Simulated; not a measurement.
**Simulated STM of Pt(100)-(3x1)-Sn, hollow site**

What would an STM show on Pt(100)-(3x1)-Sn, hollow site at several biases?

Method: plane-wave DFT, LDA, built-in PAW, in the first sound run; inputs show where later runs differ.

### 1. The starting structure

The cell holds 13 atoms: 12 Pt and 1 Sn. Cell: a = 8.316 Å, b = 2.772 Å, c = 24.886 Å, α = 90.0°, β = 90.0°, γ = 90.0°. Vacuum lies along c.

### 2. Relaxation

The structure is relaxed first, because levels and dipoles at a surface follow the positions of the outer atoms.

Input file input.yaml:

```yaml
crystal:
  lattice:
    - [8.3155757468, 0.0, 0.0]
    - [0.0, 2.7718585823, 0.0]
    - [0.0, 0.0, 24.8858414693]
  atoms:
    - { symbol: Pt, position: [0.16666667, 0.5, 0.341559678] }
    - { symbol: Pt, position: [0.5, 0.5, 0.341559678] }
    - { symbol: Pt, position: [0.83333333, 0.5, 0.341559678] }
    - { symbol: Pt, position: [0.0, 0.0, 0.4203193214] }
    - { symbol: Pt, position: [0.33333333, 0.0, 0.4203193214] }
    - { symbol: Pt, position: [0.66666667, 0.0, 0.4203193214] }
    - { symbol: Pt, position: [0.16666667, 0.5, 0.4990789649] }
    - { symbol: Pt, position: [0.5, 0.5, 0.4990789649] }
    - { symbol: Pt, position: [0.83333333, 0.5, 0.4990789649] }
    - { symbol: Pt, position: [0.0, 0.0, 0.5778386083] }
    - { symbol: Pt, position: [0.33333333, 0.0, 0.5778386083] }
    - { symbol: Pt, position: [0.66666667, 0.0, 0.5778386083] }
    - { symbol: Sn, position: [0.1666666667, 0.5, 0.658440322] }
kpoints:
  mp_grid: { grid: [4, 10, 1] }
hamiltonian:
  xc: lda
scf:
  occupations: { method: fermi_dirac, width: 0.1 }
  convergence: { dr2_threshold: 1.0e-08 }
efield:
  axis: 3
  dipole_correction: true
  ramp_position: 0.97
  ramp_width: 0.06
relax:
  f_tol: 0.015
  max_steps: 90
  constraints: [{ sites: [0, 1, 2, 3, 4, 5] }]
output:
  write_potential: true
  write_density: true
  volumetric_format: npy
```

The run is started by

```sh
> dft run input.yaml --threads 4 --pin off --max-ram 6144MiB --backend cpu --events-out ev --progress --plain --runs-dir out
```

Numbers of over 12 decimals in the logs are rounded to 6 here.

Log:

```text
Engine: dft, aarch64-unknown-linux-gnu
Pseudopotentials: kind: paw
Pseudopotential: Pt, paw, valence charge 18, recommended cutoff 420 eV (normal), Pt.paw
Pseudopotential: Sn, paw, valence charge 14, recommended cutoff 420 eV (normal), Sn.paw
Functional definition: SPW92
  exchange = slater_x
  correlation = pw_c
Crystal: 13 atoms, lattice volume = 573.609 Å³
Basis set: ecut = 420 eV, 11225 PW (Γ)
Bands: 138, of which v1, the nominal top of the filled ones, is band 115 counted from 1 (114 counted from 0)
Symmetry: 4 space group operations
Space group: Pmm2 (ITA 25), of the structure as read, at distance tolerance 8.3e-5 Å
k-points: 18 of 40
Non-local potential: Pt, projectors of the file, l = 0: 3, l = 1: 2, l = 2: 2, l = 3: 1
Non-local potential: Sn, projectors of the file, l = 0: 2, l = 1: 2, l = 2: 2, l = 3: 2
PAW form: soft (Blöchl's): semilocal exchange-correlation on the pseudo side does not see the compensation charge
PAW frozen core: Pt, regenerated for the run's functional, and the local potential with it (the file was generated under x = pbe(κ = 0.804, μ = 0.219515), c = pbe(β = 0.066725))
PAW frozen core: Sn, regenerated for the run's functional, and the local potential with it (the file was generated under x = pbe(κ = 0.804, μ = 0.219515), c = pbe(β = 0.066725))
PAW one-centre angular grid: Pt, 590 points (default); XC on 64 Gauss nodes
PAW one-centre angular grid: Sn, 590 points (default); XC on 64 Gauss nodes
Initial density: superposition of atomic densities (neutral atoms: chi_scale 0, normalization atom), corrected by the library's trained network
Initial wavefunctions: pseudopotential atomic-orbital guess
Functional: x = slater, c = lda
SCF iter   1: F=—  HF=-152814.434060 eV  |F-HF|=—  |Δ(HF+E_count)|=         —  Δρ=8.01e-3  dr2=2.79e0  ethr=1.77e-3  p=0.112 e·Å  D=3.55e-2 V/Å  ΔV_dip=-0.88 eV  dr2_dipole=6.00e-1  V_vac-E_F(+/−)=4.61/5.49 eV  ⟨swp⟩=7.4  Hψ=10662  notcnv=0  defer=100
efield: sawtooth ramp at fractional position 0.9700 (set: `efield.ramp_position`, or a place that a band, a saddle search or an elastic batch's reference lends), width 0.0600; the density the first Hamiltonian is built on has a dipole p = 0.112 e·Å; the dipole correction subtracts the counter field D = 3.55e-2 V/Å, which shifts the + side's vacuum level by -0.88 eV against the − side's; the planar-averaged density in the ramp window peaks in size at 6.5e-6 e/Å³
preconditioner: auto → LDOS  [metal: Δε(μ)=0.004 eV  Ē_g=8.446 eV  σ=0.100 eV  W_gap=0.01  n_scr=102 (ndim 8)  ℏωp=17.9 eV  f_vac=0.587  D(μ)=20.86/eV (n_scr^D=156)  β→1.0]
SCF iter   2: F=—  HF=-152814.363787 eV  |F-HF|=—  |Δ(HF+E_count)|=   7.03e-2  Δρ=4.30e-3  dr2=2.05e-1  ethr=1.21e-3  p=0.156 e·Å  D=4.93e-2 V/Å  ΔV_dip=-1.23 eV  dr2_dipole=2.21e-2  V_vac-E_F(+/−)=4.84/6.07 eV  ⟨swp⟩=2.0  Hψ=3104  notcnv=0  defer=134
SCF iter   3: F=—  HF=-152814.350300 eV  |F-HF|=—  |Δ(HF+E_count)|=   1.35e-2  Δρ=2.04e-3  dr2=1.18e-1  ethr=8.92e-5  p=0.147 e·Å  D=4.64e-2 V/Å  ΔV_dip=-1.16 eV  dr2_dipole=5.04e-3  V_vac-E_F(+/−)=4.76/5.92 eV  ⟨swp⟩=2.7  Hψ=3977  notcnv=0  defer=135
SCF iter   4: F=—  HF=-152814.337533 eV  |F-HF|=—  |Δ(HF+E_count)|=   1.28e-2  Δρ=6.72e-4  dr2=5.88e-3  ethr=5.15e-5  p=0.159 e·Å  D=5.03e-2 V/Å  ΔV_dip=-1.25 eV  dr2_dipole=3.86e-6  V_vac-E_F(+/−)=4.79/6.04 eV  ⟨swp⟩=2.0  Hψ=3400  notcnv=0  defer=135
SCF iter   5: F=—  HF=-152814.337252 eV  |F-HF|=—  |Δ(HF+E_count)|=   2.81e-4  Δρ=2.98e-4  dr2=2.71e-3  ethr=2.56e-6  p=0.159 e·Å  D=5.02e-2 V/Å  ΔV_dip=-1.25 eV  dr2_dipole=1.40e-5  V_vac-E_F(+/−)=4.78/6.03 eV  ⟨swp⟩=2.2  Hψ=3473  notcnv=0  defer=135
SCF iter   6: F=—  HF=-152814.337226 eV  |F-HF|=—  |Δ(HF+E_count)|=   2.64e-5  Δρ=1.16e-4  dr2=5.26e-4  ethr=1.18e-6  p=0.160 e·Å  D=5.04e-2 V/Å  ΔV_dip=-1.25 eV  dr2_dipole=3.24e-6  V_vac-E_F(+/−)=4.78/6.04 eV  ⟨swp⟩=1.0  Hψ=2348  notcnv=0  defer=135
SCF iter   7: F=—  HF=-152814.337212 eV  |F-HF|=—  |Δ(HF+E_count)|=   1.38e-5  Δρ=4.79e-5  dr2=3.73e-5  ethr=2.29e-7  p=0.160 e·Å  D=5.05e-2 V/Å  ΔV_dip=-1.26 eV  dr2_dipole=2.85e-6  V_vac-E_F(+/−)=4.78/6.04 eV  ⟨swp⟩=1.6  Hψ=2506  notcnv=0  defer=135
SCF iter   8: F=—  HF=-152814.337247 eV  |F-HF|=—  |Δ(HF+E_count)|=   3.45e-5  Δρ=1.87e-5  dr2=5.30e-6  ethr=1.62e-8  p=0.160 e·Å  D=5.05e-2 V/Å  ΔV_dip=-1.26 eV  dr2_dipole=1.12e-7  V_vac-E_F(+/−)=4.78/6.04 eV  ⟨swp⟩=2.1  Hψ=3413  notcnv=0  defer=135
SCF iter   9: F=—  HF=-152814.336703 eV  |F-HF|=—  |Δ(HF+E_count)|=   5.43e-4  Δρ=1.00e-5  dr2=1.27e-6  ethr=2.30e-9  p=0.160 e·Å  D=5.04e-2 V/Å  ΔV_dip=-1.26 eV  dr2_dipole=2.74e-8  V_vac-E_F(+/−)=4.78/6.04 eV  ⟨swp⟩=2.3  Hψ=3753  notcnv=0  defer=127
SCF iter  10: F=—  HF=-152814.336704 eV  |F-HF|=—  |Δ(HF+E_count)|=   1.81e-7  Δρ=4.89e-6  dr2=4.29e-7  ethr=5.54e-10  p=0.160 e·Å  D=5.04e-2 V/Å  ΔV_dip=-1.26 eV  dr2_dipole=9.84e-11  V_vac-E_F(+/−)=4.78/6.04 eV  ⟨swp⟩=2.1  Hψ=3415  notcnv=0  defer=127
SCF iter  11: F=—  HF=-152814.336704 eV  |F-HF|=—  |Δ(HF+E_count)|=   1.10e-7  Δρ=1.93e-6  dr2=4.68e-8  ethr=1.87e-10  p=0.160 e·Å  D=5.04e-2 V/Å  ΔV_dip=-1.26 eV  dr2_dipole=7.69e-12  V_vac-E_F(+/−)=4.78/6.04 eV  ⟨swp⟩=2.1  Hψ=3374  notcnv=0  defer=127
SCF iter  12: F=-152814.336704 eV  HF=-152814.336704 eV  |F-HF|=2.85e-9  |Δ(HF+E_count)|=   4.48e-9  Δρ=7.61e-7  dr2=7.35e-9  ethr=4.35e-12  p=0.160 e·Å  D=5.04e-2 V/Å  ΔV_dip=-1.26 eV  dr2_dipole=1.01e-10  V_vac-E_F(+/−)=4.78/6.04 eV  ⟨swp⟩=10.2  Hψ=17644  notcnv=0
SCF 1 converged in 12 iterations: F = -152814.336704 eV  dr2 = 7.35e-9
  greatest PAW one-centre occupation: 1.000 electrons in one spin orbital (limit 2), on the Pt atom at site 8 (counted from 0), in its partial waves of l = 0
relax step   1: F+E_penalty+E_count = -152814.33670370 eV  Δ(F+E_penalty+E_count) = +0.000e0 eV  max|allowed force component| = 7.297e-1 eV/Å  Δτ_max = 0.0000 Å  (12 SCF iters, accepted)
Initial density: handed on by an earlier stage of this run
Initial wavefunctions: those handed on with the density
iter 1 solved again at ethr=3.56e-4 eV; its pass at ethr=3.10e-3 eV (dr2=8.19e-1 eV) is discarded
SCF iter   1: F=—  HF=-152814.534265 eV  |F-HF|=—  |Δ(HF+E_count)|=         —  Δρ=8.14e-3  dr2=8.18e-1  ethr=3.56e-4  p=0.160 e·Å  D=5.04e-2 V/Å  ΔV_dip=-1.26 eV  dr2_dipole=2.89e-2  V_vac-E_F(+/−)=4.76/6.02 eV  ⟨swp⟩=1.9  Hψ=9639  notcnv=0  defer=133
[...]
SCF 3 converged in 10 iterations: F = -152814.487653 eV  dr2 = 3.88e-9
relax step   3: F+E_penalty+E_count = -152814.48765335 eV  Δ(F+E_penalty+E_count) = -1.620e-2 eV  max|allowed force component| = 4.850e-2 eV/Å  Δτ_max = 0.0307 Å  (10 SCF iters, accepted)
[...]
relax step   4: F+E_penalty+E_count = -152814.48825038 eV  Δ(F+E_penalty+E_count) = -5.970e-4 eV  max|allowed force component| = 1.749e-2 eV/Å  Δτ_max = 0.0146 Å  (9 SCF iters, accepted)
SCF iter   1: F=—  HF=-152814.488943 eV  |F-HF|=—  |Δ(HF+E_count)|=         —  Δρ=2.35e-4  dr2=2.35e-4  ethr=1.26e-6  p=0.143 e·Å  D=4.52e-2 V/Å  ΔV_dip=-1.12 eV  dr2_dipole=4.28e-6  V_vac-E_F(+/−)=4.90/6.03 eV  ⟨swp⟩=2.9  Hψ=5386  notcnv=0  defer=140
efield: sawtooth ramp at fractional position 0.9700 (set: `efield.ramp_position`, or a place that a band, a saddle search or an elastic batch's reference lends), width 0.0600; the density the first Hamiltonian is built on has a dipole p = 0.143 e·Å; the dipole correction subtracts the counter field D = 4.52e-2 V/Å, which shifts the + side's vacuum level by -1.12 eV against the − side's; the planar-averaged density in the ramp window peaks in size at 1.7e-6 e/Å³
preconditioner: auto → LDOS  [metal: Δε(μ)=0.006 eV  Ē_g=8.633 eV  σ=0.100 eV  W_gap=0.02  n_scr=102 (ndim 8)  ℏωp=17.9 eV  f_vac=0.593  D(μ)=20.12/eV (n_scr^D=150)  β→1.0]
SCF iter   2: F=—  HF=-152814.488925 eV  |F-HF|=—  |Δ(HF+E_count)|=   1.75e-5  Δρ=1.04e-4  dr2=1.41e-4  ethr=1.02e-7  p=0.143 e·Å  D=4.51e-2 V/Å  ΔV_dip=-1.12 eV  dr2_dipole=1.40e-5  V_vac-E_F(+/−)=4.90/6.03 eV  ⟨swp⟩=2.6  Hψ=4763  notcnv=0  defer=140
SCF iter   3: F=—  HF=-152814.488893 eV  |F-HF|=—  |Δ(HF+E_count)|=   3.27e-5  Δρ=3.08e-5  dr2=1.82e-5  ethr=6.11e-8  p=0.143 e·Å  D=4.52e-2 V/Å  ΔV_dip=-1.12 eV  dr2_dipole=8.53e-10  V_vac-E_F(+/−)=4.90/6.03 eV  ⟨swp⟩=2.1  Hψ=3918  notcnv=0  defer=140
SCF iter   4: F=—  HF=-152814.488373 eV  |F-HF|=—  |Δ(HF+E_count)|=   5.19e-4  Δρ=1.19e-5  dr2=1.69e-6  ethr=7.92e-9  p=0.143 e·Å  D=4.52e-2 V/Å  ΔV_dip=-1.12 eV  dr2_dipole=1.04e-10  V_vac-E_F(+/−)=4.90/6.03 eV  ⟨swp⟩=2.8  Hψ=4067  notcnv=0  defer=140
SCF iter   5: F=—  HF=-152814.488373 eV  |F-HF|=—  |Δ(HF+E_count)|=   5.93e-8  Δρ=4.92e-6  dr2=5.80e-7  ethr=7.33e-10  p=0.143 e·Å  D=4.52e-2 V/Å  ΔV_dip=-1.12 eV  dr2_dipole=3.01e-9  V_vac-E_F(+/−)=4.90/6.03 eV  ⟨swp⟩=2.2  Hψ=3655  notcnv=0  defer=140
SCF iter   6: F=—  HF=-152814.488373 eV  |F-HF|=—  |Δ(HF+E_count)|=   1.61e-7  Δρ=2.14e-6  dr2=1.12e-7  ethr=2.52e-10  p=0.143 e·Å  D=4.51e-2 V/Å  ΔV_dip=-1.12 eV  dr2_dipole=4.82e-10  V_vac-E_F(+/−)=4.90/6.03 eV  ⟨swp⟩=1.9  Hψ=3070  notcnv=0  defer=140
SCF iter   7: F=—  HF=-152814.488373 eV  |F-HF|=—  |Δ(HF+E_count)|=   1.73e-8  Δρ=9.39e-7  dr2=1.45e-8  ethr=4.85e-11  p=0.143 e·Å  D=4.51e-2 V/Å  ΔV_dip=-1.12 eV  dr2_dipole=1.09e-10  V_vac-E_F(+/−)=4.90/6.03 eV  ⟨swp⟩=1.9  Hψ=3339  notcnv=0  defer=140
SCF iter   8: F=-152814.488373 eV  HF=-152814.488373 eV  |F-HF|=7.86e-10  |Δ(HF+E_count)|=   5.01e-9  Δρ=4.47e-7  dr2=2.75e-9  ethr=4.35e-12  p=0.143 e·Å  D=4.51e-2 V/Å  ΔV_dip=-1.12 eV  dr2_dipole=9.43e-12  V_vac-E_F(+/−)=4.90/6.03 eV  ⟨swp⟩=9.3  Hψ=16218  notcnv=0
SCF 5 converged in 8 iterations: F = -152814.488373 eV  dr2 = 2.75e-9
relax step   5: F+E_penalty+E_count = -152814.48837342 eV  Δ(F+E_penalty+E_count) = -1.230e-4 eV  max|allowed force component| = 3.654e-3 eV/Å  Δτ_max = 0.0052 Å  (8 SCF iters, accepted)
NSCF: frozen V_eff on 18 k-points
the band table was solved once a step of the walk had ended and its energy, with any forces and stress, was formed, with the checks that follow a solve (12055 applications of the Hamiltonian). They found nothing against the state; the energy, forces and stress were not computed again (output.eigenvalues in the input reference)
WARN: The output density's exchange-correlation potential varies sharply where the density is thin. Do not read a vacuum level from v_tot or v_xc, or from such a field of the output density. On a cell that repeats whose density bears no net charge and no dipole along the vacuum's axis use v_es (v_loc + v_h of the components); under efield.dipole_correction with no amplitude use v_es + v_field, which holds any externa [...]
SCF converged after 8 iterations
Free energy (F): -152814.488373 eV
Harris-Foulkes:  -152814.488373 eV  (|F-HF|=7.86e-10)
Internal energy: -152813.851489 eV  (E = F + TS)
E sigma→0 (E₀):  -152814.169931 eV
Entropy (-TS):   -0.636885 eV (-48.991 meV/atom)
Fermi energy:    4.228743 eV
Dipole field:    D = 0.045150 V/Å  (p = 0.143124 e·Å, saw-weighted, corrected)
Work function:   Φ+ = 4.9044 eV   Φ− = 6.0280 eV
Levels:          The Fermi level and band energies are counted from a zero that moves with the ramp; work functions are not
--- Per-component energies (eV) ---
  E_band       = -5805.563682
  E_kinetic    = 7844.596462
  E_local      = -400412.214350  (includes V_loc(G=0)·N_el)
  E_nonlocal   = 2459.669290
  E_hartree    = 195957.394503
  E_xc         = -3496.900707
  E_vxc        = -3722.608724  (∫ρ·V_xc dr)
  E_paw        = -114129.027852  (= ΣΔE_a)
  E_vpaw       = -3897.499332  (= ΣTr[D̂ρ^β])
  E_aug_tail   = 0.002082  (compensation charges beyond the density's cutoff)
  E_efield     = 0.003231  (sawtooth field / dipole correction)
  E_vefield    = 7.695091  (∫n·V_field dr)
  E_ewald      = 158956.634520
  E_core_change = 5.991332  (= ΣΔE_core)
  E_smearing   = -0.636885  (= −TS)
  E_closure    = 0.000000  (closes the sum)
  Σ components = -152814.488373   (vs F -152814.488373, Δ=0.00e0)
--- Forces (eV/Å), atoms counted from 1 ---
  atom   1  Pt     0.00000000    -0.00000000     0.68837389
  atom   2  Pt     0.01210503     0.00000000     0.62534291
  atom   3  Pt    -0.01210503     0.00000000     0.62534291
  atom   4  Pt     0.10499243    -0.00000000    -0.53151067
  atom   5  Pt    -0.10499243     0.00000000    -0.53151067
  atom   6  Pt     0.00000000    -0.00000000    -0.87325265
  atom   7  Pt     0.00000000    -0.00000000    -0.00365442
  atom   8  Pt     0.00271928     0.00000000    -0.00140413
  atom   9  Pt    -0.00271928    -0.00000000    -0.00140413
  atom  10  Pt    -0.00140419     0.00000000     0.00130396
  atom  11  Pt     0.00140419    -0.00000000     0.00130396
  atom  12  Pt    -0.00000000     0.00000000    -0.00052368
  atom  13  Sn    -0.00000000     0.00000000     0.00144927
  max |Σ_I F_I| component: 1.43e-4 eV/Å
--- Band table (eV; the first three rows and the last of 18) ---
  k-point 0: bands = [... 111 lower, 3.6634, 3.6708, 3.8498, 3.9502, 4.1187, 4.1358, 4.2052, 4.2364, ... 19 higher]
  k-point 1: bands = [... 111 lower, 3.6158, 3.6529, 3.6826, 3.7417, 3.9852, 4.0935, 4.1136, 4.2027, ... 19 higher]
  k-point 2: bands = [... 111 lower, 3.5765, 3.5910, 3.6237, 3.8889, 3.9934, 4.2237, 4.2638, 4.3105, ... 19 higher]
  k-point 17: bands = [... 111 lower, 4.6520, 4.6683, 4.9585, 5.2930, 5.7985, 6.2466, 6.3704, 6.3949, ... 19 higher]
--- Relaxed structure (5 steps of the walk, 5 accepted, 0 SCFs on fresh bases) ---
  F+E_penalty+E_count = -152814.48837342 eV   max|allowed force component| = 3.654e-3 eV/Å
  atoms:
    - { symbol: Pt, position: [0.166667, 0.5, 0.341560] }
    - { symbol: Pt, position: [0.500000, 0.5, 0.341560] }
    - { symbol: Pt, position: [0.833333, 0.5, 0.341560] }
    - { symbol: Pt, position: [1.6666666615193182e-9, 0.0, 0.4203193214] }
    - { symbol: Pt, position: [0.333333, 0.0, 0.4203193214] }
    - { symbol: Pt, position: [0.666667, 0.0, 0.4203193214] }
    - { symbol: Pt, position: [0.166667, 0.5, 0.498579] }
    - { symbol: Pt, position: [0.497925, 0.5, 0.496553] }
    - { symbol: Pt, position: [0.835408, 0.5, 0.496553] }
    - { symbol: Pt, position: [-0.010512, 1.7506346418978416e-18, 0.576849] }
    - { symbol: Pt, position: [0.343846, -1.750634641897839e-18, 0.576849] }
    - { symbol: Pt, position: [0.666667, 0, 0.571727] }
    - { symbol: Sn, position: [0.166667, 0.5, 0.650548] }
```

Elapsed: 6.2 min, on 4 threads of Arm Neoverse N1, shared host; peak memory 2.2 GiB; 24 min of CPU time.

Step by step:

```tsv
step	energy less that of the first step (eV)	largest force component (eV/Å)
1	0.0000	0.7297
2	-0.1347	0.2906
3	-0.1509	0.0485
4	-0.1515	0.0175
5	-0.1517	0.0037
```

The run keeps the 4 symmetry operations that it works with, so distortions that break them were not tested.

The atoms that moved most (Å):

```tsv
atom	dx	dy	dz	length
Sn13	0.000	0.000	-0.196	0.196
Pt12	0.000	0.000	-0.152	0.152
Pt11	0.087	0.000	-0.025	0.091
Pt10	-0.087	0.000	-0.025	0.091
Pt9	0.017	0.000	-0.063	0.065
Pt8	-0.017	0.000	-0.063	0.065
Pt7	0.000	0.000	-0.012	0.012
```

Numbers from this step:

* energy at zero smearing: -152814.1699 eV
* work function, upper face: 4.904 eV
* work function, lower face: 6.028 eV
* dipole along the normal: 0.1431 e·Å
* step between the vacuum levels: -1.124 eV

The relaxation took 5 steps and lowered the energy by 0.15 eV; the largest force on the free atoms ends at 0.0037 eV/Å.

The work function of the upper face is 4.90 eV.

(Part 1 of 3 ends here.)

[Logs are printed without paths, hosts, clocks, repeated set-up lines and the standing remarks that a program may print on its own settings, such as how far it seeks lower states.]

[Hosts, paths, dates, database ids (printed as entryN), source tags and the programs' standing remarks are cut or masked in the printed files.]
